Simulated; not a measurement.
# Simulated STM of Nb(110)-(rectangular two-atom cell)-N, shortbridge site, part 2 of 3

Wanted: filled- and empty-state images of Nb(110)-(rectangular two-atom cell)-N, shortbridge site.

Plane-wave DFT, LDA, built-in PAW (the session's first sound run).

So far, work function, upper face (eV): step 2 (relaxation) 5.82.

## 3. Band densities for the images

This step: plane-wave DFT, LDA, built-in PAW; Tersoff-Hamann images.

In the Tersoff-Hamann model the current follows the density of the states between the Fermi level and the bias, at the tip's place. That density is a faint tail, so the mesh is dense, empty bands are added and converged tightly, and narrow windows give the spectrum.

Input file input.yaml:

```yaml
crystal:
  lattice:
    - [4.6669047558, 0.0, 0.0]
    - [0.0, 3.3, 0.0]
    - [0.0, 0.0, 25.924291904]
  atoms:
    - { symbol: Nb, position: [0.0, 0.0, 0.3278778079] }
    - { symbol: Nb, position: [0.5, 0.5, 0.3278778079] }
    - { symbol: Nb, position: [0.0, 0.5, 0.4178880726] }
    - { symbol: Nb, position: [0.5, 0.0, 0.4178880726] }
    - { symbol: Nb, position: [-0.000609883, 0.0071439023, 0.5044178678] }
    - { symbol: Nb, position: [0.500609883, 0.4928560977, 0.5044178678] }
    - { symbol: Nb, position: [-0.0023375955, 0.5044151635, 0.5920759313] }
    - { symbol: Nb, position: [0.5023375955, -0.0044151635, 0.5920759313] }
    - { symbol: "N", position: [0.25, 0.25, 0.6387067011] }
kpoints:
  mp_grid: { grid: [14, 18, 1] }
hamiltonian:
  xc: lda
scf:
  occupations: { method: fermi_dirac, width: 0.05 }
  convergence: { dr2_threshold: 1.0e-09 }
  n_extra_bands: 20
efield:
  axis: 3
  dipole_correction: true
  ramp_position: 0.97
  ramp_width: 0.06
output:
  band_densities:
    - { e_range: [-0.3, 0] }
    - { e_range: [-1.0, 0] }
    - { e_range: [-2.0, 0] }
    - { e_range: [0, 0.3] }
    - { e_range: [0, 1.0] }
    - { e_range: [0, 2.0] }
    - { e_range: [-2.0, -1.8] }
    - { e_range: [-1.8, -1.6] }
    - { e_range: [-1.6, -1.4] }
    - { e_range: [-1.4, -1.2] }
    - { e_range: [-1.2, -1.0] }
    - { e_range: [-1.0, -0.8] }
    - { e_range: [-0.8, -0.6] }
    - { e_range: [-0.6, -0.4] }
    - { e_range: [-0.4, -0.2] }
    - { e_range: [-0.2, 0.0] }
    - { e_range: [0.0, 0.2] }
    - { e_range: [0.2, 0.4] }
    - { e_range: [0.4, 0.6] }
    - { e_range: [0.6, 0.8] }
    - { e_range: [0.8, 1.0] }
    - { e_range: [1.0, 1.2] }
    - { e_range: [1.2, 1.4] }
    - { e_range: [1.4, 1.6] }
    - { e_range: [1.6, 1.8] }
    - { e_range: [1.8, 2.0] }
  band_residual_tolerance: 0.0001
  dos: { projected: true, e_range: [-5, 4] }
  write_potential: true
  write_density: true
  volumetric_format: npy
```

Launch:

```
$ dft run input.yaml --threads 4 --pin off --max-ram 6144MiB --backend cpu --events-out ev --progress --plain --runs-dir out
```

Numbers of over 12 decimals in the logs are rounded to 6 here.

The log of the run:

```text
[...]
Crystal: 9 atoms, lattice volume = 399.254 Å³
Basis set: ecut = 420 eV, 7859 PW (Γ)
Bands: 75, of which v1, the nominal top of the filled ones, is band 55 counted from 1 (54 counted from 0)
Symmetry: 2 space group operations
[...]
k-points: 128 of 252
[...]
SCF iter   1: F=—  HF=-35911.028138 eV  |F-HF|=—  |Δ(HF+E_count)|=         —  Δρ=1.15e-2  dr2=5.99e0  ethr=1.77e-3  p=-0.088 e·Å  D=-4.00e-2 V/Å  ΔV_dip=1.04 eV  dr2_dipole=3.52e-2  V_vac-E_F(+/−)=6.21/5.17 eV  ⟨swp⟩=8.0  Hψ=45120  notcnv=0  defer=569
[...]
SCF iter  10: F=-35910.812398 eV  HF=-35910.812398 eV  |F-HF|=6.40e-10  |Δ(HF+E_count)|=   5.79e-9  Δρ=2.22e-7  dr2=3.13e-10  ethr=1.00e-12  p=-0.085 e·Å  D=-3.86e-2 V/Å  ΔV_dip=1.00 eV  dr2_dipole=1.33e-10  V_vac-E_F(+/−)=5.82/4.82 eV  ⟨swp⟩=17.4  Hψ=42190  notcnv=0
SCF 1 converged in 10 iterations: F = -35910.812398 eV  dr2 = 3.13e-10
[...]
NSCF: frozen V_eff on 2 k-points
efield: sawtooth ramp at fractional position 0.9700 (kept from the solve that this one continues, or follows in the run), width 0.0600; the density the first Hamiltonian is built on has a dipole p = -0.085 e·Å; the dipole correction subtracts the counter field D = -3.86e-2 V/Å, which shifts the + side's vacuum level by +1.00 eV against the − side's; the planar-averaged density in the ramp window peaks in size at 8.9e-7 e/Å³
[...]
SCF converged after 10 iterations
Free energy (F): -35910.812398 eV
[...]
Internal energy: -35910.729443 eV  (E = F + TS)
E sigma→0 (E₀):  -35910.770920 eV
Entropy (-TS):   -0.082955 eV (-9.217 meV/atom)
Fermi energy:    3.258571 eV
Dipole field:    D = -0.038568 V/Å  (p = -0.085098 e·Å, saw-weighted, corrected)
Work function:   Φ+ = 5.8193 eV   Φ− = 4.8195 eV
[...]
--- Band table (eV; the first three rows and the last of 128) ---
  k-point 0: bands = [... 51 lower, 3.1497, 3.2622, 3.4598, 3.5483, 3.8056, 4.2139, 4.7037, 4.9911, ... 16 higher]
  k-point 1: bands = [... 51 lower, 3.1488, 3.2945, 3.3832, 3.5334, 3.9105, 4.1478, 4.6087, 4.7743, ... 16 higher]
  k-point 2: bands = [... 51 lower, 3.0926, 3.1492, 3.2324, 3.5684, 3.9426, 4.0381, 4.4580, 4.5903, ... 16 higher]
  k-point 127: bands = [... 51 lower, 3.1475, 3.6307, 3.6833, 3.9554, 4.4027, 5.0506, 5.0893, 5.8050, ... 16 higher]
--- Band densities, each state counted as filled ---
  window                                       electrons  max residual (eV)  cut levels
  e_range: [-0.3, 0]                            3.373016             6.5e-6           0
  e_range: [-1, 0]                             11.761905             6.5e-6           0
  e_range: [-2, 0]                             22.785714             6.5e-6           0
  e_range: [0, 0.3]                             2.777778             4.6e-5           0
  e_range: [0, 1]                               7.460317             4.6e-5           0
  e_range: [0, 2]                              14.674603             4.6e-5           0
  e_range: [-2, -1.8]                           1.595238             3.4e-6           0
  e_range: [-1.8, -1.6]                         1.722222             3.5e-6           0
  e_range: [-1.6, -1.4]                         2.928571             3.5e-6           0
  e_range: [-1.4, -1.2]                         2.412698             3.5e-6           0
  e_range: [-1.2, -1]                           2.365079             3.5e-6           0
  e_range: [-1, -0.8]                           1.984127             3.5e-6           0
  e_range: [-0.8, -0.6]                         2.468254             3.5e-6           0
  e_range: [-0.6, -0.4]                         2.531746             3.5e-6           0
  e_range: [-0.4, -0.2]                         2.507937             3.4e-6           0
  e_range: [-0.2, 0]                            2.269841             6.5e-6           0
  e_range: [0, 0.2]                             1.865079             3.8e-5           0
  e_range: [0.2, 0.4]                           1.690476             4.6e-5           0
  e_range: [0.4, 0.6]                           1.373016             3.9e-5           0
  e_range: [0.6, 0.8]                           1.317460             3.5e-5           0
  e_range: [0.8, 1]                             1.214286             3.5e-5           0
  e_range: [1, 1.2]                             1.134921             3.5e-5           0
  e_range: [1.2, 1.4]                           1.182540             3.5e-5           0
  e_range: [1.4, 1.6]                           1.626984             3.5e-5           0
  e_range: [1.6, 1.8]                           1.587302             4.0e-5           0
  e_range: [1.8, 2]                             1.682540             4.5e-5           0
```

The job ended after 2 min (4 threads of Arm Neoverse V2, shared host; peak memory 3.7 GiB).

This step gave:

* energy at zero smearing: -35910.7709 eV
* work function, upper face: 5.819 eV
* work function, lower face: 4.819 eV
* dipole along the normal: -0.08510 e·Å
* decay constant at -0.3 V: 1.398 Å⁻¹
* decay constant at -1 V: 1.422 Å⁻¹
* decay constant at -2 V: 1.443 Å⁻¹
* decay constant at +0.3 V: 1.359 Å⁻¹
* decay constant at +1 V: 1.252 Å⁻¹
* decay constant at +2 V: 1.246 Å⁻¹
* step between the vacuum levels: 0.9999 eV

Tip height over the top atom over a1 and a2. Constant current at the density 1.251e-07 e/Å^3, sample bias +0.3 V.

Ten even steps from '0' (4.38 Å) to '9' (4.58 Å):
```
5321123568999986
5311113467999986
5310012467999986
5310012467999987
5310002357899987
5310001357899987
5320001357899987
6421001357899997
6421001356899997
6431111356899997
6532112356899998
6542222356789988
6543222356789987
6543333456789987
6544333456789987
6544334456789887
6544444567888887
6544444567888887
6544444567888887
5443344567889876
5433344567899876
5433334567899876
5322234567899876
5322224568899876
```
Columns: a1 from 0 to 0.938; rows upwards: a2 from 0 to 0.958.

Tip height over the top atom over a1 and a2. Constant current at the density 3.461e-05 e/Å^3, sample bias +1 V.

Ten even steps from '0' (2.87 Å) to '9' (3.06 Å):
```
5433345678899876
5322234568999986
5321123467999986
5310012467999986
5310002357899987
5310001357899987
5320001357899987
6421001356899997
6432112356899997
6543222356899998
7654333456789988
7655444456789988
7666555556789988
7777665566788888
7777776666788888
7778877667788887
7788887777788887
7778887777788877
7778888777888877
6677887777888877
6667777778888876
6556677778888876
5555566678899876
5444455678899876
```
Columns: a1 from 0 to 0.938; rows upwards: a2 from 0 to 0.958.

Tip height over the top atom over a1 and a2. Constant current at the density 1.866e-05 e/Å^3, sample bias -2 V.

Ten even steps from '_' (2.89 Å) to '@' (3.17 Å):
```
..::--==++++++==----::..........
__..::----==----::::::......____
____..::::::::::::..........____
______......................____
____________________........____
______________________......____
______________________........__
............__________..........
::::::::::::..________..........
::----==----::..______......::::
--==++++++==--::............::--
==++******++==--::........::::--
++****####**++==--::......::::--
++**##%%%%##**++--::::....::--==
++##%%%%@@%%##**==--::..::::--==
++##%%@@@@@@%%**++--::::::::--==
**##%%@@@@@@%%##++==::::::::--==
++##%%@@@@@@%%##++==--::::::--==
++##%%@@@@@@%%##**==--::::::::==
++**%%@@@@@@%%##++==--::::::::--
==**##%%@@%%%%##++==--::::..::--
--++**##%%%%##**++==--::....::::
--==++**####****++--::::......::
::--==++******++==--::::........
```
Columns: a1 from 0 to 0.938; rows upwards: a2 from 0 to 0.958.

Tip height over the top atom over a1 and a2. Constant current at the density 2.426e-07 e/Å^3, sample bias -2 V.

Ten even steps from '_' (4.46 Å) to '@' (4.58 Å):
```
..::----========--::::......__..
__..::::--------::::......______
____....::::::::::......________
______..............____________
________________________________
________________________________
________________________________
............__________________..
::::::::::....____________......
::--------::::..________......::
--========----::....__......::::
==++++++++++==--::........::::--
++****####**++==--::....::::--==
++**########**++==--::::::::--==
**##%%%%%%%%##**==--::::::::--==
**##%%@@@@@@%%**++==--::::----++
**##%%@@@@@@%%##++==--::::----++
**##%%@@@@@@%%##**++----::----++
++##%%@@@@@@%%##**++----::::--==
++**%%@@@@@@%%##**++----::::--==
==**##%%%%%%%%##**==--::::::::--
==++**########**++==--::::::::--
--==++**####****++==--::::....::
::--==++++++++++==--::::........
```
Columns: a1 from 0 to 0.938; rows upwards: a2 from 0 to 0.958.

Density over a1 and a2. Constant height 4.5 Å over the top atom, sample bias -0.3 V.

Values in units of 1e-8 e/Å³, 22 rows by 16 columns, each cell a mean:
```
6.5 6.4 6.4 6.5 6.6 6.7 6.9 7.0 7.1 7.2 7.3 7.3 7.2 7.1 6.9 6.6
6.4 6.2 6.2 6.2 6.3 6.4 6.6 6.7 6.9 7.1 7.2 7.3 7.2 7.1 6.8 6.6
6.3 6.1 6.0 6.0 6.0 6.2 6.3 6.5 6.7 7.0 7.1 7.2 7.2 7.1 6.8 6.6
6.3 6.1 5.9 5.8 5.8 5.9 6.1 6.3 6.6 6.8 7.0 7.2 7.2 7.1 6.9 6.6
6.3 6.1 5.9 5.8 5.7 5.8 6.0 6.2 6.4 6.7 7.0 7.1 7.2 7.1 6.9 6.6
6.4 6.2 5.9 5.8 5.7 5.8 5.9 6.1 6.3 6.6 6.9 7.1 7.2 7.1 7.0 6.7
6.6 6.3 6.1 5.9 5.8 5.8 5.9 6.1 6.3 6.6 6.9 7.1 7.2 7.2 7.0 6.8
6.7 6.5 6.3 6.1 6.0 6.0 6.0 6.1 6.3 6.6 6.8 7.1 7.2 7.2 7.1 6.9
6.9 6.7 6.6 6.4 6.3 6.2 6.2 6.2 6.4 6.6 6.8 7.1 7.2 7.2 7.2 7.1
7.1 7.0 6.9 6.7 6.6 6.5 6.4 6.4 6.5 6.6 6.9 7.1 7.2 7.3 7.3 7.2
7.3 7.2 7.2 7.1 6.9 6.8 6.7 6.6 6.6 6.7 6.9 7.1 7.2 7.3 7.3 7.3
7.4 7.5 7.5 7.4 7.3 7.2 7.0 6.9 6.8 6.9 7.0 7.1 7.2 7.3 7.4 7.4
7.6 7.6 7.7 7.7 7.6 7.5 7.3 7.1 7.0 7.0 7.0 7.1 7.3 7.3 7.4 7.5
7.6 7.8 7.9 7.9 7.9 7.8 7.6 7.4 7.2 7.1 7.1 7.2 7.3 7.3 7.4 7.5
7.6 7.8 8.0 8.1 8.1 8.0 7.8 7.6 7.4 7.3 7.2 7.2 7.3 7.3 7.4 7.5
7.6 7.8 8.0 8.1 8.2 8.1 7.9 7.7 7.5 7.4 7.3 7.3 7.3 7.3 7.4 7.5
7.5 7.7 7.9 8.1 8.2 8.1 8.0 7.8 7.6 7.4 7.4 7.3 7.3 7.3 7.3 7.4
7.4 7.6 7.8 8.0 8.1 8.1 8.0 7.8 7.6 7.5 7.4 7.3 7.3 7.2 7.2 7.3
7.2 7.4 7.6 7.8 7.9 7.9 7.9 7.8 7.6 7.5 7.4 7.3 7.3 7.2 7.1 7.1
7.0 7.1 7.3 7.5 7.6 7.7 7.7 7.6 7.6 7.5 7.4 7.3 7.3 7.2 7.1 7.0
6.8 6.9 7.0 7.2 7.3 7.4 7.5 7.5 7.5 7.4 7.4 7.3 7.2 7.1 7.0 6.9
6.7 6.6 6.7 6.8 7.0 7.1 7.2 7.3 7.3 7.3 7.3 7.3 7.2 7.1 6.9 6.8
```
Columns: a1 from 0 to 0.938; rows upwards: a2 from 0 to 0.958.

Local density of states 4 A over the top atom against energy, zero at the Fermi level; values in e/(Å³ eV):

```tsv
energy (eV)	mean over the cell	over N (atom 9)	over Nb (atom 7)
-1.90	2.2e-7	3.7e-7	2.4e-7
-1.70	2.4e-7	3.6e-7	2.5e-7
-1.50	2.2e-7	2.7e-7	2.3e-7
-1.30	2.6e-7	3.8e-7	2.7e-7
-1.10	7.3e-7	9.2e-7	7.4e-7
-0.90	4.3e-7	6.1e-7	4.3e-7
-0.70	6.5e-7	9.0e-7	6.6e-7
-0.50	5.7e-7	8.0e-7	5.8e-7
-0.30	7.6e-7	1.1e-6	8.0e-7
-0.10	1.0e-6	1.3e-6	1.1e-6
0.10	1.3e-6	1.5e-6	1.4e-6
0.30	2.0e-6	1.6e-6	2.1e-6
0.50	2.3e-6	2.2e-6	2.4e-6
0.70	3.8e-6	3.7e-6	3.8e-6
0.90	4.5e-6	4.5e-6	4.5e-6
1.10	2.3e-6	2.0e-6	2.3e-6
1.30	1.6e-6	1.8e-6	1.6e-6
1.50	3.0e-6	2.5e-6	3.0e-6
1.70	2.3e-6	2.3e-6	2.3e-6
1.90	3.3e-6	2.7e-6	3.3e-6
```

States from 0 to 0.3 eV. Table of planar mean of the window's density by height over the top atom:

```tsv
height over the top atom (Å)	planar mean of the window's density (e/Å³)
1.50	4.4e-4
1.75	2.2e-4
2.00	1.1e-4
2.25	5.7e-5
2.50	2.9e-5
2.75	1.5e-5
3.00	7.4e-6
3.25	3.8e-6
3.50	1.9e-6
3.75	9.6e-7
4.00	4.9e-7
4.25	2.5e-7
4.50	1.3e-7
4.75	6.4e-8
5.00	3.2e-8
5.25	1.7e-8
5.50	8.5e-9
5.75	4.3e-9
6.00	2.2e-9
6.25	1.1e-9
6.50	5.8e-10
6.75	3.0e-10
7.00	1.5e-10
7.25	8.1e-11
```

Projected DOS per atom over height of the atomic layer and energy from the Fermi level. Layers: Nb2 Nb2 Nb2 Nb2 N from below.

Ten even steps from '_' (0.04 states/eV) to '@' (2.14 states/eV), each cell a mean:
```
++%%%%==..
******++..
%%##****..
**++==++..
++----++__
++----==__
==::::--__
==::..--__
++::::--..
**====++..
@@++**++..
%%++**++..
##****==..
##@@%%--__
----++--..
++++++--..
++##++--::
--**==--++
..::----**
____..++@@
____..==##
__________
```
Columns: height of the atomic layer (Å) from 8.5 to 16.6 (not evenly spaced); rows upwards: energy from the Fermi level (eV) from -4.97 to 3.92.

Band density in the ca plane at fractional y = 0.000, with atoms of Nb within 0.2 Å of it.

Values in Å⁻³, 7 rows by 16 columns, each cell a mean:
```
0.046 0.036 0.012 0.013 0.021 0.042 0.016 0.019 0.012 0.002 0.000 0.000 0.000 0.000 0.000 0.000
0.019 0.011 0.010 0.014 0.013 0.016 0.012 0.025 0.018 0.003 0.000 0.000 0.000 0.000 0.000 0.000
0.015 0.010 0.024 0.030 0.016 0.015 0.018 0.041 0.020 0.002 0.000 0.000 0.000 0.000 0.000 0.000
0.014 0.012 0.041 0.044 0.021 0.013 0.023 0.057 0.026 0.002 0.000 0.000 0.000 0.000 0.000 0.000
0.016 0.010 0.015 0.024 0.016 0.012 0.015 0.037 0.012 0.005 0.000 0.000 0.000 0.000 0.000 0.000
0.024 0.016 0.011 0.015 0.013 0.019 0.008 0.008 0.012 0.006 0.000 0.000 0.000 0.000 0.000 0.000
0.057 0.037 0.012 0.013 0.027 0.050 0.018 0.009 0.005 0.002 0.000 0.000 0.000 0.000 0.000 0.000
```
Columns run along c (16.0 Å, from fractional 0.31 to 0.92 of the cell), rows up along a (4.7 Å). Atoms in or near the plane, at fractional coordinates: Nb at (0.33, 0.00), Nb at (0.42, 0.50), Nb at (0.50, 0.00), Nb at (0.59, 0.50).

Band density in the ca plane at fractional y = 0.000, with atoms of Nb within 0.2 Å of it.

Values in Å⁻³, 7 rows by 16 columns, each cell a mean:
```
0.19 0.13 0.05 0.05 0.08 0.16 0.06 0.07 0.03 0.01 0.00 0.00 0.00 0.00 0.00 0.00
0.08 0.05 0.04 0.06 0.06 0.07 0.04 0.09 0.05 0.01 0.00 0.00 0.00 0.00 0.00 0.00
0.05 0.03 0.08 0.11 0.06 0.05 0.06 0.14 0.07 0.01 0.00 0.00 0.00 0.00 0.00 0.00
0.05 0.04 0.12 0.15 0.06 0.04 0.08 0.18 0.08 0.01 0.00 0.00 0.00 0.00 0.00 0.00
0.06 0.03 0.06 0.09 0.05 0.04 0.05 0.12 0.04 0.01 0.00 0.00 0.00 0.00 0.00 0.00
0.11 0.06 0.04 0.05 0.05 0.08 0.03 0.03 0.03 0.02 0.00 0.00 0.00 0.00 0.00 0.00
0.22 0.16 0.05 0.04 0.09 0.17 0.07 0.04 0.02 0.01 0.00 0.00 0.00 0.00 0.00 0.00
```
Columns run along c (16.0 Å, from fractional 0.31 to 0.92 of the cell), rows up along a (4.7 Å). Atoms in or near the plane, at fractional coordinates: Nb at (0.33, 0.00), Nb at (0.42, 0.50), Nb at (0.50, 0.00), Nb at (0.59, 0.50).

Band density in the ca plane at fractional y = 0.000, with atoms of Nb within 0.2 Å of it.

Values in Å⁻³, 7 rows by 16 columns, each cell a mean:
```
0.35 0.25 0.11 0.10 0.17 0.33 0.14 0.11 0.05 0.01 0.00 0.00 0.00 0.00 0.00 0.00
0.15 0.11 0.10 0.12 0.10 0.16 0.10 0.13 0.07 0.01 0.00 0.00 0.00 0.00 0.00 0.00
0.09 0.08 0.17 0.23 0.11 0.11 0.11 0.23 0.12 0.01 0.00 0.00 0.00 0.00 0.00 0.00
0.09 0.09 0.28 0.32 0.12 0.09 0.15 0.30 0.14 0.01 0.00 0.00 0.00 0.00 0.00 0.00
0.10 0.08 0.13 0.19 0.09 0.10 0.11 0.19 0.07 0.02 0.00 0.00 0.00 0.00 0.00 0.00
0.20 0.14 0.10 0.10 0.10 0.19 0.07 0.05 0.05 0.02 0.00 0.00 0.00 0.00 0.00 0.00
0.41 0.28 0.12 0.09 0.21 0.36 0.14 0.06 0.03 0.01 0.00 0.00 0.00 0.00 0.00 0.00
```
Columns run along c (16.0 Å, from fractional 0.31 to 0.92 of the cell), rows up along a (4.7 Å). Atoms in or near the plane, at fractional coordinates: Nb at (0.33, 0.00), Nb at (0.42, 0.50), Nb at (0.50, 0.00), Nb at (0.59, 0.50).

By hand: a state at energy E under a flat barrier decays with κ = 0.512 √(barrier in eV) Å⁻¹. For the window at +0.3 V the mean barrier is 5.82 − (+0.15) = 5.67 eV, so κ = 1.22 Å⁻¹ for states at the zone centre; the fit gives 1.36 Å⁻¹. It is larger, as for states with momentum along the surface, which decay faster.

Over the biases and setpoints the corrugation runs from 0.10 to 0.34 Å.

(Continued in part 3 of 3.)

[Logs are printed without paths, hosts, clocks, repeated set-up lines and the standing remarks that a program may print on its own settings, such as how far it seeks lower states.]

[Hosts, paths, dates, database ids (printed as entryN), source tags and the programs' standing remarks are cut or masked in the printed files.]
